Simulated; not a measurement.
# Calculated records

```cif
data_ycrin
_symmetry_space_group_name_H-M 'P-6m2'
_symmetry_Int_Tables_number 187
_cell_length_a 4.7886
_cell_length_b 4.7886
_cell_length_c 3.4088
_cell_angle_alpha 90.000
_cell_angle_beta 90.000
_cell_angle_gamma 120.000
_cell_volume 67.69
loop_
_atom_site_label
_atom_site_type_symbol
_atom_site_symmetry_multiplicity
_atom_site_Wyckoff_symbol
_atom_site_fract_x
_atom_site_fract_y
_atom_site_fract_z
_atom_site_occupancy
In1 In 1 f 0.66667 0.33333 0.50000 1
Y1 Y 1 a 0.00000 0.00000 0.00000 1
Cr1 Cr 1 d 0.33333 0.66667 0.50000 1
_calc_subject 'YCrIn, from a guessed structure to a relaxed one'
_calc_method 'DFT, PBEsol, plane-wave PAW, files of the set soft_1, scalar-relativistic, ferromagnetic start, cell and ions relaxed at zero pressure; PAW set soft_1 (and 1 further level or step)'
_calc_program 'unnamed code'
_calc_settings_of_one_run 'cutoff 420 eV, 7×7×8 k-mesh, Fermi-Dirac occupations, smearing width 0.05 eV, collinear spin, PAW set soft 1, starting moments 0 0 3 μB'
_calc_cost '2 runs, 29 s in all on 4 threads of Intel Xeon Platinum 8488C (Sapphire Rapids), shared host (the runs of this entry)'
_calc_notes 'The run is spin-polarised, with a total moment of 3.95 μB a cell (absolute 4.44). Bands cross the Fermi level, so it is a metal or semimetal at this level.'
_calc_space_group_relaxed 'P-6m2'
_calc_conventional_cell 'a = 4.789, b = 4.789, c = 3.409 Å; α = 90.0°, β = 90.0°, γ = 120.0°'
_calc_volume_per_atom '22.56 Å³ (guess 23.32)'
_calc_total_moment '3.95 μB in the cell of 3 atoms'
```

[Logs are printed without paths, hosts, clocks, repeated set-up lines and the standing remarks that a program may print on its own settings, such as how far it seeks lower states.]

[Hosts, paths, dates, database ids (printed as entryN), source tags and the programs' standing remarks are cut or masked in the printed files.]
